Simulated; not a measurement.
# Se on Li(100): change of the work function, part 2 of 6

How does Se on the bridge site change the work function of Li(100) as the layer fills?

Plane-wave DFT, PBE, built-in PAW (the session's first sound run).

So far, work function, upper face (eV): step 2 (the clean slab) 2.94.

**3. Adsorbate added, k-mesh 3×3×1, coverage 0.111 ML**

System of this step: Se/Li(100). The cell holds 46 atoms: 45 Li and 1 Se. Its edges and angles: a = 10.470 Å, b = 10.470 Å, c = 26.667 Å, α = 90.0°, β = 90.0°, γ = 90.0°. Vacuum lies along c.

The clean slab as it ended is repeated in the plane and the adsorbate is set on one face; the cell's size fixes the coverage, and the k-mesh shrinks with it to keep the sampling density about even. Adsorbate and upper layers relax, since the dipole depends on the height.

Contents of input.yaml:

```yaml
crystal:
  lattice:
    - [10.47, 0.0, 0.0]
    - [0.0, 10.47, 0.0]
    - [0.0, 0.0, 26.6672878728]
  atoms:
    - { symbol: Li, position: [0.0, 0.0, 0.337492138] }
    - { symbol: Li, position: [0.1666666667, 0.1666666667, 0.4029281137] }
    - { symbol: Li, position: [0.0, 0.0, 0.4636239963] }
    - { symbol: Li, position: [0.1666666667, 0.1666666667, 0.5243394108] }
    - { symbol: Li, position: [0.0, 0.0, 0.5900288213] }
    - { symbol: Li, position: [0.0, 0.3333333333, 0.337492138] }
    - { symbol: Li, position: [0.1666666667, 0.5, 0.4029281137] }
    - { symbol: Li, position: [0.0, 0.3333333333, 0.4636239963] }
    - { symbol: Li, position: [0.1666666667, 0.5, 0.5243394108] }
    - { symbol: Li, position: [0.0, 0.3333333333, 0.5900288213] }
    - { symbol: Li, position: [0.0, 0.6666666667, 0.337492138] }
    - { symbol: Li, position: [0.1666666667, 0.8333333333, 0.4029281137] }
    - { symbol: Li, position: [0.0, 0.6666666667, 0.4636239963] }
    - { symbol: Li, position: [0.1666666667, 0.8333333333, 0.5243394108] }
    - { symbol: Li, position: [0.0, 0.6666666667, 0.5900288213] }
    - { symbol: Li, position: [0.3333333333, 0.0, 0.337492138] }
    - { symbol: Li, position: [0.5, 0.1666666667, 0.4029281137] }
    - { symbol: Li, position: [0.3333333333, 0.0, 0.4636239963] }
    - { symbol: Li, position: [0.5, 0.1666666667, 0.5243394108] }
    - { symbol: Li, position: [0.3333333333, 0.0, 0.5900288213] }
    - { symbol: Li, position: [0.3333333333, 0.3333333333, 0.337492138] }
    - { symbol: Li, position: [0.5, 0.5, 0.4029281137] }
    - { symbol: Li, position: [0.3333333333, 0.3333333333, 0.4636239963] }
    - { symbol: Li, position: [0.5, 0.5, 0.5243394108] }
    - { symbol: Li, position: [0.3333333333, 0.3333333333, 0.5900288213] }
    - { symbol: Li, position: [0.3333333333, 0.6666666667, 0.337492138] }
    - { symbol: Li, position: [0.5, 0.8333333333, 0.4029281137] }
    - { symbol: Li, position: [0.3333333333, 0.6666666667, 0.4636239963] }
    - { symbol: Li, position: [0.5, 0.8333333333, 0.5243394108] }
    - { symbol: Li, position: [0.3333333333, 0.6666666667, 0.5900288213] }
    - { symbol: Li, position: [0.6666666667, 0.0, 0.337492138] }
    - { symbol: Li, position: [0.8333333333, 0.1666666667, 0.4029281137] }
    - { symbol: Li, position: [0.6666666667, 0.0, 0.4636239963] }
    - { symbol: Li, position: [0.8333333333, 0.1666666667, 0.5243394108] }
    - { symbol: Li, position: [0.6666666667, 0.0, 0.5900288213] }
    - { symbol: Li, position: [0.6666666667, 0.3333333333, 0.337492138] }
    - { symbol: Li, position: [0.8333333333, 0.5, 0.4029281137] }
    - { symbol: Li, position: [0.6666666667, 0.3333333333, 0.4636239963] }
    - { symbol: Li, position: [0.8333333333, 0.5, 0.5243394108] }
    - { symbol: Li, position: [0.6666666667, 0.3333333333, 0.5900288213] }
    - { symbol: Li, position: [0.6666666667, 0.6666666667, 0.337492138] }
    - { symbol: Li, position: [0.8333333333, 0.8333333333, 0.4029281137] }
    - { symbol: Li, position: [0.6666666667, 0.6666666667, 0.4636239963] }
    - { symbol: Li, position: [0.8333333333, 0.8333333333, 0.5243394108] }
    - { symbol: Li, position: [0.6666666667, 0.6666666667, 0.5900288213] }
    - { symbol: Se, position: [0.1666666667, 0.0, 0.662507862] }
kpoints:
  mp_grid: { grid: [3, 3, 1] }
hamiltonian:
  xc: pbe
scf:
  occupations: { method: fermi_dirac, width: 0.1 }
  convergence: { dr2_threshold: 1.0e-08 }
efield:
  axis: 3
  dipole_correction: true
  ramp_position: 0.97
  ramp_width: 0.06
relax:
  f_tol: 0.02
  max_steps: 60
  constraints:
    - { sites: [0, 1, 5, 6, 10, 11, 15, 16, 20, 21, 25, 26, 30, 31, 35, 36, 40, 41] }
output:
  bader: true
  write_potential: true
  write_density: true
  volumetric_format: npy
```

Command:

```sh
dft run input.yaml --threads 4 --pin off --max-ram 6144MiB --backend cpu --events-out ev --progress --plain --runs-dir out
```

Numbers of over 12 decimals in the logs are rounded to 6 here.

The program printed:

```text
[...]
Crystal: 46 atoms, lattice volume = 2923.292 Å³
Basis set: ecut = 420 eV, 57173 PW (Γ), exchange–correlation on 144×144×360 points (8 copies of the dense FFT grid, shifted against one another)
Bands: 122, of which v1, the nominal top of the filled ones, is band 76 counted from 1 (75 counted from 0)
Symmetry: 4 space group operations
[...]
k-points: 4 of 9
[...]
SCF iter   1: F=—  HF=-14675.383212 eV  |F-HF|=—  |Δ(HF+E_count)|=         —  Δρ=7.57e-4  dr2=4.02e-1  ethr=1.77e-3  p=-0.623 e·Å  D=-3.86e-2 V/Å  ΔV_dip=1.03 eV  dr2_dipole=1.23e-1  V_vac-E_F(+/−)=3.90/2.87 eV  ⟨swp⟩=14.8  Hψ=3155  notcnv=0  defer=23
[...]
SCF iter   8: F=-14675.367555 eV  HF=-14675.367555 eV  |F-HF|=1.25e-8  |Δ(HF+E_count)|=   3.46e-8  Δρ=3.08e-7  dr2=6.67e-9  ethr=6.62e-12  p=-0.621 e·Å  D=-3.85e-2 V/Å  ΔV_dip=1.03 eV  dr2_dipole=3.46e-10  V_vac-E_F(+/−)=3.99/2.96 eV  ⟨swp⟩=9.0  Hψ=2305  notcnv=0
SCF 1 converged in 8 iterations: F = -14675.367555 eV  dr2 = 6.67e-9
[...]
relax step   1: F+E_penalty+E_count = -14675.36755531 eV  Δ(F+E_penalty+E_count) = +0.000e0 eV  max|allowed force component| = 1.608e0 eV/Å  Δτ_max = 0.0000 Å  (8 SCF iters, accepted)
[...]
SCF iter   8: F=-14675.715982 eV  HF=-14675.715982 eV  |F-HF|=6.94e-9  |Δ(HF+E_count)|=   7.68e-8  Δρ=2.03e-7  dr2=2.71e-9  ethr=6.62e-12  p=-0.524 e·Å  D=-3.24e-2 V/Å  ΔV_dip=0.86 eV  dr2_dipole=1.10e-11  V_vac-E_F(+/−)=3.82/2.96 eV  ⟨swp⟩=8.8  Hψ=2220  notcnv=0
SCF 2 converged in 8 iterations: F = -14675.715982 eV  dr2 = 2.71e-9
relax step   2: F+E_penalty+E_count = -14675.71598183 eV  Δ(F+E_penalty+E_count) = -3.484e-1 eV  max|allowed force component| = 9.227e-1 eV/Å  Δτ_max = 0.1949 Å  (8 SCF iters, accepted)
SCF iter   1: F=—  HF=-14675.911692 eV  |F-HF|=—  |Δ(HF+E_count)|=         —  Δρ=9.34e-4  dr2=9.62e-2  ethr=5.63e-4  p=-0.524 e·Å  D=-3.24e-2 V/Å  ΔV_dip=0.86 eV  dr2_dipole=1.37e-2  V_vac-E_F(+/−)=3.81/2.95 eV  ⟨swp⟩=4.2  Hψ=951  notcnv=0  defer=29
[...]
SCF iter   8: F=-14675.890700 eV  HF=-14675.890700 eV  |F-HF|=1.35e-8  |Δ(HF+E_count)|=   1.37e-7  Δρ=2.65e-7  dr2=5.73e-9  ethr=6.62e-12  p=-0.430 e·Å  D=-2.66e-2 V/Å  ΔV_dip=0.71 eV  dr2_dipole=4.90e-10  V_vac-E_F(+/−)=3.66/2.95 eV  ⟨swp⟩=9.0  Hψ=2266  notcnv=0
SCF 3 converged in 8 iterations: F = -14675.890700 eV  dr2 = 5.73e-9
relax step   3: F+E_penalty+E_count = -14675.89070004 eV  Δ(F+E_penalty+E_count) = -1.747e-1 eV  max|allowed force component| = 4.238e-1 eV/Å  Δτ_max = 0.1945 Å  (8 SCF iters, accepted)
[... from here on, the SCF cycles and remarks between the steps are left out ...]
relax step   4: F+E_penalty+E_count = -14676.08895946 eV  Δ(F+E_penalty+E_count) = -1.983e-1 eV  max|allowed force component| = 4.758e-1 eV/Å  Δτ_max = 0.1957 Å  (8 SCF iters, accepted)
relax step   5: F+E_penalty+E_count = -14676.31282608 eV  Δ(F+E_penalty+E_count) = -2.239e-1 eV  max|allowed force component| = 5.898e-1 eV/Å  Δτ_max = 0.1963 Å  (9 SCF iters, accepted)
relax step   6: F+E_penalty+E_count = -14676.52511881 eV  Δ(F+E_penalty+E_count) = -2.123e-1 eV  max|allowed force component| = 5.361e-1 eV/Å  Δτ_max = 0.1951 Å  (9 SCF iters, accepted)
relax step   7: F+E_penalty+E_count = -14676.69299030 eV  Δ(F+E_penalty+E_count) = -1.679e-1 eV  max|allowed force component| = 2.732e-1 eV/Å  Δτ_max = 0.1950 Å  (9 SCF iters, accepted)
relax step   8: F+E_penalty+E_count = -14676.75261332 eV  Δ(F+E_penalty+E_count) = -5.962e-2 eV  max|allowed force component| = 6.081e-2 eV/Å  Δτ_max = 0.1916 Å  (9 SCF iters, accepted)
relax step   9: F+E_penalty+E_count = -14676.74412826 eV  Δ(F+E_penalty+E_count) = +8.485e-3 eV  max|allowed force component| = 5.531e-2 eV/Å  Δτ_max = 0.2000 Å  (9 SCF iters, rejected (line search))
relax step  10: F+E_penalty+E_count = -14676.75877969 eV  Δ(F+E_penalty+E_count) = -6.166e-3 eV  max|allowed force component| = 2.445e-2 eV/Å  Δτ_max = 0.0919 Å  (9 SCF iters, accepted)
SCF iter   1: F=—  HF=-14676.761356 eV  |F-HF|=—  |Δ(HF+E_count)|=         —  Δρ=1.88e-4  dr2=1.24e-2  ethr=3.18e-5  p=-0.110 e·Å  D=-6.82e-3 V/Å  ΔV_dip=0.18 eV  dr2_dipole=3.61e-6  V_vac-E_F(+/−)=3.11/2.93 eV  ⟨swp⟩=2.0  Hψ=812  notcnv=0  defer=24
[...]
SCF iter   7: F=-14676.759674 eV  HF=-14676.759674 eV  |F-HF|=2.64e-9  |Δ(HF+E_count)|=   4.36e-8  Δρ=1.38e-7  dr2=1.36e-9  ethr=6.62e-12  p=-0.108 e·Å  D=-6.70e-3 V/Å  ΔV_dip=0.18 eV  dr2_dipole=3.23e-11  V_vac-E_F(+/−)=3.11/2.93 eV  ⟨swp⟩=8.0  Hψ=2077  notcnv=0
SCF 11 converged in 7 iterations: F = -14676.759674 eV  dr2 = 1.36e-9
relax step  11: F+E_penalty+E_count = -14676.75967372 eV  Δ(F+E_penalty+E_count) = -8.940e-4 eV  max|allowed force component| = 6.086e-3 eV/Å  Δτ_max = 0.0165 Å  (7 SCF iters, accepted)
NSCF: frozen V_eff on 4 k-points
[...]
SCF converged after 7 iterations
Free energy (F): -14676.759674 eV
[...]
Internal energy: -14676.047425 eV  (E = F + TS)
E sigma→0 (E₀):  -14676.403549 eV
Entropy (-TS):   -0.712249 eV (-15.484 meV/atom)
Fermi energy:    -1.570112 eV
Dipole field:    D = -0.006701 V/Å  (p = -0.108259 e·Å, saw-weighted, corrected)
Work function:   Φ+ = 3.1073 eV   Φ− = 2.9286 eV
[...]
--- Forces (eV/Å), atoms counted from 1 ---
  atom   1  Li    -0.00478388     0.00000000    -0.00642079
  atom   2  Li     0.00000000    -0.04162579     0.04366517
  atom   3  Li     0.00167349     0.00000000    -0.00030349
  atom   4  Li    -0.00000000    -0.00608552    -0.00290689
  atom   5  Li     0.00150121     0.00000000     0.00177802
  atom   6  Li     0.00112291     0.00105466     0.00114722
  atom   7  Li    -0.00000000     0.00000000    -0.03155693
  atom   8  Li     0.00182290     0.00409041    -0.00182244
  atom   9  Li     0.00000000     0.00000000     0.00318123
  atom  10  Li    -0.00236838    -0.00061186     0.00069690
  atom  11  Li     0.00112291    -0.00105466     0.00114722
  atom  12  Li     0.00000000     0.04162579     0.04366517
  atom  13  Li     0.00182290    -0.00409041    -0.00182244
  atom  14  Li    -0.00000000     0.00608552    -0.00290689
  atom  15  Li    -0.00236838     0.00061186     0.00069690
  atom  16  Li     0.00478388     0.00000000    -0.00642079
  atom  17  Li     0.00790132     0.05404741    -0.01853449
  atom  18  Li    -0.00167349     0.00000000    -0.00030349
  atom  19  Li     0.00393645     0.00231421     0.00135751
  atom  20  Li    -0.00150121     0.00000000     0.00177802
  atom  21  Li    -0.00112291     0.00105466     0.00114722
  atom  22  Li    -0.15578779     0.00000000     0.02435450
  atom  23  Li    -0.00182290     0.00409041    -0.00182244
  atom  24  Li     0.00000828     0.00000000    -0.00136413
  atom  25  Li     0.00236838    -0.00061186     0.00069690
  atom  26  Li    -0.00112291    -0.00105466     0.00114722
  atom  27  Li     0.00790132    -0.05404741    -0.01853449
  atom  28  Li    -0.00182290    -0.00409041    -0.00182244
  atom  29  Li     0.00393645    -0.00231421     0.00135751
  atom  30  Li     0.00236838     0.00061186     0.00069690
  atom  31  Li    -0.00000000     0.00000000    -0.00416873
  atom  32  Li    -0.00790132     0.05404741    -0.01853449
  atom  33  Li    -0.00000000     0.00000000    -0.00265946
  atom  34  Li    -0.00393645     0.00231421     0.00135751
  atom  35  Li     0.00000000     0.00000000     0.00224552
  atom  36  Li    -0.00000000     0.01134406    -0.00456954
  atom  37  Li     0.15578779     0.00000000     0.02435450
  atom  38  Li    -0.00000000     0.00304287    -0.00091966
  atom  39  Li    -0.00000828     0.00000000    -0.00136413
  atom  40  Li    -0.00000000     0.00023923    -0.00295561
  atom  41  Li     0.00000000    -0.01134406    -0.00456954
  atom  42  Li    -0.00790132    -0.05404741    -0.01853449
  atom  43  Li     0.00000000    -0.00304287    -0.00091966
  atom  44  Li    -0.00393645    -0.00231421     0.00135751
  atom  45  Li    -0.00000000    -0.00023923    -0.00295561
  atom  46  Se     0.00000000     0.00000000     0.00085508
  max |Σ_I F_I| component: 9.35e-6 eV/Å
--- Band table (eV) ---
  k-point 0: bands = [... 72 lower, -1.8959, -1.8810, -1.7755, -1.5924, -1.4871, -1.2843, -0.8123, -0.8069, ... 42 higher]
  k-point 1: bands = [... 72 lower, -1.9157, -1.6999, -1.5792, -1.4002, -1.3507, -1.3273, -1.2953, -1.2328, ... 42 higher]
  k-point 2: bands = [... 72 lower, -1.9141, -1.6553, -1.6391, -1.3817, -1.3506, -1.3088, -1.2891, -1.2244, ... 42 higher]
  k-point 3: bands = [... 72 lower, -1.8739, -1.7976, -1.6809, -1.6119, -1.5773, -1.4969, -1.3827, -1.2639, ... 42 higher]
--- Relaxed structure (11 steps of the walk, 10 accepted, 0 SCFs on fresh bases) ---
  F+E_penalty+E_count = -14676.75967372 eV   max|allowed force component| = 6.086e-3 eV/Å
  atoms:
    - { symbol: Li, position: [1.666665959832375e-11, 0.0, 0.337492] }
    - { symbol: Li, position: [0.166667, 0.1666666667, 0.402928] }
    - { symbol: Li, position: [-0.00350599, 0.0, 0.462856] }
    - { symbol: Li, position: [0.166667, 0.145484, 0.534920] }
    - { symbol: Li, position: [-0.052549, 0.0, 0.592733] }
    - { symbol: Li, position: [1.666665959832375e-11, 0.3333333333, 0.337492] }
    - { symbol: Li, position: [0.166667, 0.5, 0.402928] }
    - { symbol: Li, position: [0.00908976, 0.330620, 0.466910] }
    - { symbol: Li, position: [0.166667, 0.5, 0.529550] }
    - { symbol: Li, position: [-0.00467439, 0.326037, 0.592049] }
    - { symbol: Li, position: [1.666665959832375e-11, 0.666667, 0.337492] }
    - { symbol: Li, position: [0.166667, 0.8333333333, 0.402928] }
    - { symbol: Li, position: [0.00908976, 0.669380, 0.466910] }
    - { symbol: Li, position: [0.166667, 0.854516, 0.534920] }
    - { symbol: Li, position: [-0.00467439, 0.673963, 0.592049] }
    - { symbol: Li, position: [0.333333, 0.0, 0.337492] }
    - { symbol: Li, position: [0.500000, 0.1666666667, 0.402928] }
    - { symbol: Li, position: [0.336839, 0.0, 0.462856] }
    - { symbol: Li, position: [0.508463, 0.175528, 0.519751] }
    - { symbol: Li, position: [0.385882, 0.0, 0.592733] }
    - { symbol: Li, position: [0.333333, 0.3333333333, 0.337492] }
    - { symbol: Li, position: [0.500000, 0.5, 0.402928] }
    - { symbol: Li, position: [0.324244, 0.330620, 0.466910] }
    - { symbol: Li, position: [0.498321, 0.5, 0.525827] }
    - { symbol: Li, position: [0.338008, 0.326037, 0.592049] }
    - { symbol: Li, position: [0.333333, 0.666667, 0.337492] }
    - { symbol: Li, position: [0.500000, 0.8333333333, 0.402928] }
    - { symbol: Li, position: [0.324244, 0.669380, 0.466910] }
    - { symbol: Li, position: [0.508463, 0.824472, 0.519751] }
    - { symbol: Li, position: [0.338008, 0.673963, 0.592049] }
    - { symbol: Li, position: [0.666667, 0.0, 0.337492] }
    - { symbol: Li, position: [0.833333, 0.1666666667, 0.402928] }
    - { symbol: Li, position: [0.666667, 0.0, 0.461275] }
    - { symbol: Li, position: [0.824870, 0.175528, 0.519751] }
    - { symbol: Li, position: [0.666667, 0.0, 0.581199] }
    - { symbol: Li, position: [0.666667, 0.3333333333, 0.337492] }
    - { symbol: Li, position: [0.833333, 0.5, 0.402928] }
    - { symbol: Li, position: [0.666667, 0.341316, 0.460568] }
    - { symbol: Li, position: [0.835013, 0.5, 0.525827] }
    - { symbol: Li, position: [0.666667, 0.326567, 0.590840] }
    - { symbol: Li, position: [0.666667, 0.666667, 0.337492] }
    - { symbol: Li, position: [0.833333, 0.8333333333, 0.402928] }
    - { symbol: Li, position: [0.666667, 0.658684, 0.460568] }
    - { symbol: Li, position: [0.824870, 0.824472, 0.519751] }
    - { symbol: Li, position: [0.666667, 0.673433, 0.590840] }
    - { symbol: Se, position: [0.166667, 0.0, 0.609956] }
--- Bader charges: 46 sites ---
  site symbol  charge [e]  shift [e] shared [e]
     0     Li      0.7670     0.0032    -0.0098
     1     Li      0.7781     0.0005     0.0093
     2     Li      0.7888     0.0003    -0.0146
     3     Li      0.8115     0.0000     0.4081
     4     Li      0.8115     0.0002     0.1729
     5     Li      0.7661     0.0032    -0.0085
     6     Li      0.7784     0.0005    -0.0249
     7     Li      0.7939     0.0005     0.0312
     8     Li      0.7713     0.0004    -0.0180
     9     Li      0.7845     0.0046     0.1768
    10     Li      0.7661     0.0032    -0.0085
    11     Li      0.7781     0.0005     0.0093
    12     Li      0.7939     0.0005     0.0312
    13     Li      0.8115     0.0000     0.4081
    14     Li      0.7845     0.0046     0.1768
    15     Li      0.7670     0.0032    -0.0098
    16     Li      0.7793     0.0004    -0.0010
    17     Li      0.7888     0.0003    -0.0146
    18     Li      0.7703     0.0004    -0.0210
    19     Li      0.8115     0.0002     0.1729
    20     Li      0.7661     0.0032    -0.0085
    21     Li      0.7789     0.0004     0.0043
    22     Li      0.7939     0.0005     0.0312
    23     Li      0.7837     0.0004     0.0092
    24     Li      0.7845     0.0046     0.1768
    25     Li      0.7661     0.0032    -0.0085
    26     Li      0.7793     0.0004    -0.0010
    27     Li      0.7939     0.0005     0.0312
    28     Li      0.7703     0.0004    -0.0210
    29     Li      0.7845     0.0046     0.1768
    30     Li      0.7715     0.0030     0.0014
    31     Li      0.7793     0.0004    -0.0010
    32     Li      0.7916     0.0003     0.0211
    33     Li      0.7703     0.0004    -0.0210
    34     Li      0.7668     0.0015     0.0380
    35     Li      0.7717     0.0031    -0.0003
    36     Li      0.7789     0.0004     0.0043
    37     Li      0.7874     0.0004     0.0008
    38     Li      0.7837     0.0004     0.0092
    39     Li      0.7741     0.0033     0.0206
    40     Li      0.7717     0.0031    -0.0003
    41     Li      0.7793     0.0004    -0.0010
    42     Li      0.7874     0.0004     0.0008
    43     Li      0.7703     0.0004    -0.0210
    44     Li      0.7741     0.0033     0.0206
    45     Se     -1.9267     0.0005    -1.9283
  maxima off the nuclei: 38, with 33.2339 electrons
  on the straight line to a nucleus their density falls by 8.7e-4 to 5.9e-2 of itself; PAW files or a low cutoff
  can make one that falls by little (a run on other files and one at a higher cutoff tell): if they did, read the shared
  charge, to which what the maxima have on the atom's side is counted
  estimated error of the sums over rays = 8.6e-4 e
```

Elapsed: 20 min, on 4 threads of Arm Neoverse N1, shared host; peak memory 5.1 GiB.

The steps of the relaxation:

```
step  energy less that of the first step (eV)  largest force component (eV/Å)
   1                                   0.0000                          1.6079
   2                                  -0.3484                          0.9227
   3                                  -0.5231                          0.4238
   4                                  -0.7214                          0.4758
   5                                  -0.9453                          0.5898
   6                                  -1.1576                          0.5361
   7                                  -1.3254                          0.2732
   8                                  -1.3851                          0.0608
   9                                  -1.3766                          0.0553
  10                                  -1.3912                          0.0244
  11                                  -1.3921                          0.0061
```

Relaxation step 9 was tried and not accepted.

The run keeps the 4 symmetry operations that it works with, so distortions that break them were not tested.

The atoms that moved most (Å):

```csv
atom,dx,dy,dz,length
Se46,0.000,0.000,-1.401,1.401
Li5,-0.550,0.000,0.072,0.555
Li20,0.550,0.000,0.072,0.555
Li4,0.000,-0.222,0.282,0.359
Li14,0.000,0.222,0.282,0.359
Li35,0.000,0.000,-0.235,0.235
Li44,-0.089,-0.093,-0.122,0.177
Li34,-0.089,0.093,-0.122,0.177
```

This step gave:

| Quantity | Value |
| --- | --- |
| energy at zero smearing | -14676.4035 eV |
| work function, upper face | 3.107 eV |
| work function, lower face | 2.929 eV |
| dipole along the normal | -0.1083 e·Å |
| step between the vacuum levels | 0.1787 eV |

(Continued in part 3 of 6.)

[Logs are printed without paths, hosts, clocks, repeated set-up lines and the standing remarks that a program may print on its own settings, such as how far it seeks lower states.]

[Hosts, paths, dates, database ids (printed as entryN), source tags and the programs' standing remarks are cut or masked in the printed files.]

[Maps of the electrostatic potential energy from the program leave out the sawtooth potential of an applied field or a dipole correction, so their vacuum need not be flat; planar profiles and work functions include it.]
